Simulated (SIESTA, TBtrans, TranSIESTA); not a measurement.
# Nb chain with two Al atoms in line (relaxed at zero bias, lead layers held): electron transport

Aim: how much does the transmission of Nb chain with two Al atoms in line (relaxed at zero bias, lead layers held) hang on the level of theory, and what does each level cost? The current runs along the third cell vector; the first and last atoms are layers of the leads.

Calculated with SIESTA 5.4.2, TranSIESTA 5.4.2 and TBtrans 5.4.2; PBE, numerical atomic orbitals (DZP), PseudoDojo norm-conserving files converted to PSML; other levels are named step by step, in the first sound run; inputs show where later runs differ.

**1. The starting structure**

The cell holds 14 atoms: 12 Nb and 2 Al. Its edges and angles: a = 9.000 Å, b = 9.000 Å, c = 32.998 Å, α = 90.0°, β = 90.0°, γ = 90.0°. Regions: left electrode layer, 4 atoms (4 Nb); scattering region, 6 atoms (4 Nb and 2 Al); right electrode layer, 4 atoms (4 Nb). Vacuum lies along a and b. The structure's axis is c.

**2. Relaxation with the leads held**

The cell was put together by a script, and a conductance hangs on how the channel binds, so the channel relaxes first, in a cell of fixed length. The input lists the atoms that are held; the electrode layers are among them, since they must match the electrode run.

RELAX.fdf

```
SystemLabel RELAX
NumberOfAtoms 14
NumberOfSpecies 2
%block ChemicalSpeciesLabel
  1 41 Nb
  2 13 Al
%endblock ChemicalSpeciesLabel
LatticeConstant 1.0 Ang
%block LatticeVectors
  9.000000 0.000000 0.000000
  0.000000 9.000000 0.000000
  0.000000 0.000000 32.998200
%endblock LatticeVectors
AtomicCoordinatesFormat Ang
%block AtomicCoordinatesAndAtomicSpecies
  4.500000 4.500000 1.175000 1
  4.500000 4.500000 3.525000 1
  4.500000 4.500000 5.875000 1
  4.500000 4.500000 8.225000 1
  4.500000 4.500000 10.575000 1
  4.500000 4.500000 12.925000 1
  4.500000 4.500000 15.299100 2
  4.500000 4.500000 17.699100 2
  4.500000 4.500000 20.073200 1
  4.500000 4.500000 22.423200 1
  4.500000 4.500000 24.773200 1
  4.500000 4.500000 27.123200 1
  4.500000 4.500000 29.473200 1
  4.500000 4.500000 31.823200 1
%endblock AtomicCoordinatesAndAtomicSpecies
XC.Functional GGA
XC.Authors PBE
PAO.BasisSize DZP
PAO.EnergyShift 0.01 Ry
PAO.SplitNorm 0.15
Mesh.Cutoff 300 Ry
ElectronicTemperature 800 K
Spin non-polarized
MaxSCFIterations 100
SCF.MustConverge false
SCF.DM.Tolerance 0.0002
SCF.H.Tolerance 0.002 eV
SCF.Mixer.Method Pulay
SCF.Mixer.Weight 0.1
SCF.Mixer.History 10
WriteMullikenPop 1
%block kgrid.MonkhorstPack
  1 0 0 0.0
  0 1 0 0.0
  0 0 3 0.0
%endblock kgrid.MonkhorstPack
MD.TypeOfRun Broyden
MD.Steps 40
MD.MaxForceTol 0.05 eV/Ang
MD.MaxDispl 0.15 Ang
Geometry.Must.Converge false
WriteForces true
WriteMDXmol true
%block Geometry.Constraints
  atom [1 -- 4]
  atom [11 -- 14]
%endblock Geometry.Constraints
```

On the command line:

```
> OMP_NUM_THREADS=1 mpirun -n 4 siesta RELAX.fdf > relax.out
```

The program printed:

```text
[set-up: chosen lines alone; mixer, timer, moment and ruler lines and repeats of a warning are left out throughout]
                           *  WELCOME TO SIESTA  *
reinit: Reading from file RELAX.fdf
reinit: System Label: RELAX
Semicore shell(s) with  8 electrons included in the valence for Nb
%block PAO.Basis                 # Define Basis set
# WARNING: This information might be incomplete!
Nb                    5                    # Species label, number of l-shells
 n=4   0   1                         # n, l, Nzeta
   3.051
   1.000
 n=5   0   2                         # n, l, Nzeta
   7.969      5.996
   1.000      1.000
 n=4   1   1                         # n, l, Nzeta
   3.497
   1.000
 n=5   1   1                         # n, l, Nzeta
   7.969
   1.000
 n=4   2   2                         # n, l, Nzeta
   6.142      4.248
   1.000      1.000
Al                    2                    # Species label, number of l-shells
 n=3   0   2                         # n, l, Nzeta
   6.130      4.449
   1.000      1.000
 n=3   1   2 P   1                   # n, l, Nzeta, Polarization, NzetaPol
   7.969      5.883
   1.000      1.000
%endblock PAO.Basis
siesta: System type = chain
initatomlists: Number of atoms, orbitals, and projectors:     14   254   252
redata: Spin configuration                          = none
redata: Mesh Cutoff                                 =   300.0000 Ry
redata: Max. number of SCF Iter                     =      100
Total number of electrons:   162.000000
siesta: k-grid: Number of k-points = 2
  [ 1 -- 4 ]
  [ 11 -- 14 ]
                        Begin Broyden opt. move =      0
Attempting to read DM from file... Failed...
InitMesh: MESH = 96 x 96 x 360 = 3317760
InitMesh: Mesh cutoff (required, used) =   300.000   314.456 Ry
[...]
iscf     Eharris(eV)        E_KS(eV)     FreeEng(eV)     dDmax    Ef(eV) dHmax(eV)
   scf:    1   -20143.868375   -20316.470700   -20317.097837  1.390924 -2.085530 28.135840
   scf:    2   -18455.011804   -19813.682364   -19814.144648  0.922628 -2.861414 75.846003
   scf:    3   -19783.770224   -20301.270775   -20301.698768  1.250682 -2.663266 36.647329
   scf:    4   -20335.928943   -20381.209591   -20381.904166  0.693935 -2.783514 10.189316
   scf:    5   -20368.318316   -20383.862444   -20384.486517  0.352142 -2.987138  6.495381
   scf:    6   -20384.252453   -20389.405676   -20390.071496  0.300020 -3.114660  4.797486
   scf:    7   -20384.884715   -20390.003062   -20390.653169  0.166150 -3.407781  4.953491
   scf:    8   -20389.661747   -20391.563137   -20392.217541  0.156787 -3.508589  2.394068
   scf:    9   -20390.201411   -20391.662506   -20392.298412  0.090825 -3.501144  2.411922
   scf:   10   -20386.344738   -20389.562525   -20390.187661  0.074200 -3.502698  5.839581
   scf:   11   -20392.253839   -20391.408497   -20392.052372  0.057061 -3.477062  3.288203
   scf:   12   -20392.107534   -20391.959773   -20392.609080  0.047956 -3.498785  1.640076
[... 185 or more further cycles, with the geometry moves between them ...]
   scf:    3   -20506.140792   -20391.313364   -20392.022197  1.184006 -3.431773  3.783905
   scf:    4   -20393.466214   -20392.727993   -20393.436371  0.046875 -3.431936  1.712032
   scf:    5   -20392.864156   -20392.798893   -20393.507265  0.003810 -3.431981  1.437420
   scf:    6   -20392.845961   -20392.822779   -20393.531121  0.001282 -3.432006  1.373372
   scf:    7   -20392.896548   -20393.013120   -20393.719473  0.024476 -3.432884  0.327862
   scf:    8   -20393.003993   -20393.021707   -20393.728622  0.007017 -3.433034  0.178629
   scf:    9   -20393.000318   -20393.012609   -20393.719672  0.003041 -3.433689  0.343257
   scf:   10   -20393.025935   -20393.024982   -20393.731590  0.004832 -3.434997  0.008789
   scf:   11   -20393.021308   -20393.023700   -20393.730370  0.001364 -3.435052  0.105615
   scf:   12   -20393.025263   -20393.024604   -20393.731226  0.000710 -3.435071  0.058304
   scf:   13   -20393.025131   -20393.025062   -20393.731599  0.000920 -3.435049  0.003283
   scf:   14   -20393.025072   -20393.025068   -20393.731599  0.000090 -3.435026  0.001783
SCF Convergence by DM+H criterion
max |DM_out - DM_in|         :     0.0000898102
max |H_out - H_in|      (eV) :     0.0017831543
SCF cycle converged after 14 iterations
[...]
siesta: E_KS(eV) =           -20393.0251
[...]
Max    0.009559    constrained
[...]
outcoor: Relaxed atomic coordinates (Ang):
[...]
siesta: Final energy (eV):
siesta:  Band Struct. =   -4191.130294
siesta:       Kinetic =    6072.213378
siesta:       Hartree =   15308.407652
siesta:         Edftu =       0.000000
siesta:       Eso     =       0.000000
siesta:    Ext. field =       0.000000
siesta:         Exch. =   -4010.601083
siesta:         Corr. =    -288.446355
siesta:     Bulk bias =       0.000000
siesta:   Exch.-corr. =   -4299.047438
siesta:  Ion-electron =  -37629.865695
siesta:       Ion-ion =     155.267035
siesta:       Ekinion =       0.000000
siesta: D3 dispersion =       0.000000
siesta:         Total =  -20393.025068
siesta:         Fermi =      -3.435026
siesta: Atomic forces (eV/Ang):
siesta:      1   -0.000000   -0.000000    0.536546
siesta:      2   -0.000000    0.000000   -0.852105
siesta:      3   -0.000000   -0.000000    1.544686
siesta:      4   -0.000000    0.000000   -2.301216
siesta:      5   -0.000000   -0.000000    0.009477
siesta:      6    0.000000   -0.000000    0.002307
siesta:      7   -0.000000    0.000000   -0.000710
siesta:      8   -0.000000    0.000000    0.000809
siesta:      9   -0.000000    0.000000   -0.002341
siesta:     10    0.000000   -0.000000   -0.009559
siesta:     11   -0.000000    0.000000    2.301227
siesta:     12    0.000000   -0.000000   -1.544486
siesta:     13   -0.000000   -0.000000    0.852232
siesta:     14    0.000000    0.000000   -0.536823
siesta: ----------------------------------------
siesta:    Tot   -0.000000   -0.000000    0.000043
[...]
WARNING: BASIS_ENTHALPY and BASIS_HARRIS_ENTHALPY files are deprecated. They will be removed in future releases.
[...]
Mulliken Atomic Populations:
Atom #   charge [q] valence [e]  Species
     1     0.003784   12.996216  Nb
     2    -0.010238   13.010238  Nb
     3     0.001481   12.998519  Nb
     4     0.032974   12.967026  Nb
     5    -0.116517   13.116517  Nb
     6    -0.009454   13.009454  Nb
     7     0.097922    2.902078  Al
     8     0.097926    2.902074  Al
     9    -0.009414   13.009414  Nb
    10    -0.116505   13.116505  Nb
    11     0.032920   12.967080  Nb
    12     0.001466   12.998534  Nb
    13    -0.010177   13.010177  Nb
    14     0.003830   12.996170  Nb
--------------------
 Total    -0.000000
[...]
Job completed
Job completed
```

Elapsed: 3.5 min, on 4 MPI ranks of Arm Neoverse V2, shared host; peak memory 1.2 GiB.

Step by step:

| step | energy less that of the first step (eV) |
| --- | --- |
| 1 | 0.0000 |
| 2 | -0.6283 |
| 3 | -0.6525 |
| 4 | -0.8473 |
| 5 | -0.8628 |
| 6 | -0.8607 |
| 7 | -0.8962 |
| 8 | -0.9001 |

The atoms that moved most (Å):

| atom | dx | dy | dz | length |
| --- | --- | --- | --- | --- |
| Nb9 | 0.000 | 0.000 | 0.173 | 0.173 |
| Nb6 | 0.000 | 0.000 | -0.173 | 0.173 |
| Nb5 | 0.000 | 0.000 | 0.063 | 0.063 |
| Nb10 | 0.000 | 0.000 | -0.063 | 0.063 |
| Al8 | 0.000 | 0.000 | 0.024 | 0.024 |
| Al7 | 0.000 | 0.000 | -0.024 | 0.024 |

Final coordinates:

```xyz
14
Lattice="9.0000 0.0000 0.0000 0.0000 9.0000 0.0000 0.0000 0.0000 32.9982" Properties=species:S:1:pos:R:3
Nb    4.5000    4.5000    1.1750
Nb    4.5000    4.5000    3.5250
Nb    4.5000    4.5000    5.8750
Nb    4.5000    4.5000    8.2250
Nb    4.5000    4.5000   10.6377
Nb    4.5000    4.5000   12.7515
Al    4.5000    4.5000   15.2749
Al    4.5000    4.5000   17.7233
Nb    4.5000    4.5000   20.2467
Nb    4.5000    4.5000   22.3606
Nb    4.5000    4.5000   24.7732
Nb    4.5000    4.5000   27.1232
Nb    4.5000    4.5000   29.4732
Nb    4.5000    4.5000   31.8232
```

Numbers from this step:

```
free energy                            : -20393.7316 eV
Fermi energy                           : -3.435 eV
orbitals                               : 254
largest force component on a free atom : 0.009559 eV/Å
geometry steps                         : 9
```

The path lists 8 of the run's 9 geometries; the energy of the last one is missing from the table. From the first geometry to the last the energy changes by -0.903 eV.

**3. Bulk run of the lead**

This step: PBE, numerical atomic orbitals (DZP), PseudoDojo norm-conserving files converted to PSML; periodic bulk run (SIESTA 5.4.2).

System of this step: principal layer of the lead. The cell holds 4 atoms: 4 Nb. Cell: a = 9.000 Å, b = 9.000 Å, c = 9.400 Å, α = 90.0°, β = 90.0°, γ = 90.0°. Vacuum lies along a and b. The structure's axis is c.

First the electrode alone: a periodic run of one principal layer, saved for the self-energies. Its Fermi level is the reference for all that follows.

ELEC.fdf

```
SystemLabel ELEC
NumberOfAtoms 4
NumberOfSpecies 2
%block ChemicalSpeciesLabel
  1 41 Nb
  2 13 Al
%endblock ChemicalSpeciesLabel
LatticeConstant 1.0 Ang
%block LatticeVectors
  9.000000 0.000000 0.000000
  0.000000 9.000000 0.000000
  0.000000 0.000000 9.400000
%endblock LatticeVectors
AtomicCoordinatesFormat Ang
%block AtomicCoordinatesAndAtomicSpecies
  4.500000 4.500000 1.175000 1
  4.500000 4.500000 3.525000 1
  4.500000 4.500000 5.875000 1
  4.500000 4.500000 8.225000 1
%endblock AtomicCoordinatesAndAtomicSpecies
XC.Functional GGA
XC.Authors PBE
PAO.BasisSize DZP
PAO.EnergyShift 0.01 Ry
PAO.SplitNorm 0.15
Mesh.Cutoff 300 Ry
ElectronicTemperature 300 K
Spin non-polarized
MaxSCFIterations 200
SCF.MustConverge true
SCF.DM.Tolerance 0.0001
SCF.H.Tolerance 0.001 eV
SCF.Mixer.Method Pulay
SCF.Mixer.Weight 0.1
SCF.Mixer.History 10
WriteMullikenPop 1
%block kgrid.MonkhorstPack
  1 0 0 0.0
  0 1 0 0.0
  0 0 32 0.0
%endblock kgrid.MonkhorstPack
Diag.ParallelOverK true
TS.HS.Save true
TS.DE.Save true
```

On the command line:

```
> OMP_NUM_THREADS=1 mpirun -n 4 siesta ELEC.fdf > dzp.lead.out
```

The program printed:

```text
[set-up: chosen lines alone; mixer, timer, moment and ruler lines and repeats of a warning are left out throughout]
                           *  WELCOME TO SIESTA  *
reinit: Reading from file ELEC.fdf
reinit: System Label: ELEC
Semicore shell(s) with  8 electrons included in the valence for Nb
%block PAO.Basis                 # Define Basis set
# WARNING: This information might be incomplete!
Nb                    5                    # Species label, number of l-shells
 n=4   0   1                         # n, l, Nzeta
   3.051
   1.000
 n=5   0   2                         # n, l, Nzeta
   7.969      5.996
   1.000      1.000
 n=4   1   1                         # n, l, Nzeta
   3.497
   1.000
 n=5   1   1                         # n, l, Nzeta
   7.969
   1.000
 n=4   2   2                         # n, l, Nzeta
   6.142      4.248
   1.000      1.000
Al                    2                    # Species label, number of l-shells
 n=3   0   2                         # n, l, Nzeta
   6.130      4.449
   1.000      1.000
 n=3   1   2 P   1                   # n, l, Nzeta, Polarization, NzetaPol
   7.969      5.883
   1.000      1.000
%endblock PAO.Basis
siesta: System type = chain
initatomlists: Number of atoms, orbitals, and projectors:      4    76    72
redata: Spin configuration                          = none
redata: Mesh Cutoff                                 =   300.0000 Ry
redata: Max. number of SCF Iter                     =      200
Total number of electrons:    52.000000
siesta: k-grid: Number of k-points = 17
Attempting to read DM from file... Failed...
InitMesh: MESH = 96 x 96 x 100 = 921600
InitMesh: Mesh cutoff (required, used) =   300.000   312.785 Ry
[...]
iscf     Eharris(eV)        E_KS(eV)     FreeEng(eV)     dDmax    Ef(eV) dHmax(eV)
   scf:    1    -6742.760005    -6754.116132    -6754.144849  0.509212 -2.028372  6.884600
   scf:    2    -6756.421446    -6755.310742    -6755.337746  0.124149 -2.369790  5.307993
   scf:    3    -6758.051488    -6757.118844    -6757.142794  0.349360 -3.497974  0.328223
   scf:    4    -6757.192701    -6757.179831    -6757.203974  0.047620 -3.401810  0.443006
   scf:    5    -6757.211281    -6757.197396    -6757.220281  0.015569 -3.463782  0.134806
   scf:    6    -6757.198159    -6757.198123    -6757.222091  0.007543 -3.437644  0.047158
   scf:    7    -6757.198653    -6757.198399    -6757.222232  0.002112 -3.446055  0.022297
   scf:    8    -6757.198501    -6757.198451    -6757.222223  0.000320 -3.445084  0.026460
   scf:    9    -6757.198523    -6757.198496    -6757.222267  0.001519 -3.451424  0.004889
   scf:   10    -6757.198508    -6757.198502    -6757.222268  0.000342 -3.452859  0.000146
mix: Pulay -- inversion failed, > SVD [rank/size] 4 / 9
   scf:   11    -6757.198504    -6757.198503    -6757.222268  0.000004 -3.452878  0.000093
SCF Convergence by DM+H criterion
max |DM_out - DM_in|         :     0.0000043789
max |H_out - H_in|      (eV) :     0.0000928584
SCF cycle converged after 11 iterations
[...]
siesta: E_KS(eV) =            -6757.1985
[...]
Max    0.000000    constrained
[...]
siesta: Final energy (eV):
siesta:  Band Struct. =   -1385.607416
siesta:       Kinetic =    2005.656780
siesta:       Hartree =    4784.971563
siesta:         Edftu =       0.000000
siesta:       Eso     =       0.000000
siesta:    Ext. field =       0.000000
siesta:         Exch. =   -1319.795675
siesta:         Corr. =     -93.939598
siesta:     Bulk bias =       0.000000
siesta:   Exch.-corr. =   -1413.735273
siesta:  Ion-electron =  -11896.804921
siesta:       Ion-ion =    -237.286651
siesta:       Ekinion =       0.000000
siesta: D3 dispersion =       0.000000
siesta:         Total =   -6757.198503
siesta:         Fermi =      -3.452878
[...]
WARNING: BASIS_ENTHALPY and BASIS_HARRIS_ENTHALPY files are deprecated. They will be removed in future releases.
[...]
Mulliken Atomic Populations:
Atom #   charge [q] valence [e]  Species
     1    -0.000000   13.000000  Nb
     2    -0.000000   13.000000  Nb
     3     0.000000   13.000000  Nb
     4     0.000000   13.000000  Nb
--------------------
 Total     0.000000
[...]
Job completed
Job completed
```

Elapsed: 4.6 s, on 4 MPI ranks; peak memory 0.79 GiB.

This step gave:

```yaml
free_energy: -6757.2223 eV
fermi_energy: -3.453 eV
orbitals: 76
largest_coupling_past_the_next_principal_layer: 0 eV
```

SIESTA lists orbital radii in bohr. The longest on the lead's atoms, 7.97 bohr, is 4.22 Å, so two such orbitals overlap up to 8.43 Å; the nearest atoms of layers two apart are 11.75 Å apart. The projectors of the pseudopotentials let the Hamiltonian reach a little farther than the overlap.

The open system couples each principal layer to its neighbours alone. The stored Hamiltonian has no element past the next layer.

(Continued in part 2 of 4.)

[Logs are printed without paths, hosts, clocks, repeated set-up lines and the standing remarks that a program may print on its own settings, such as how far it seeks lower states.]

[Hosts, paths, dates, database ids (printed as entryN), source tags and the programs' standing remarks are cut or masked in the printed files.]

[The hand estimate by Mott's formula is printed only where it lies within 25 % of the full integral.]
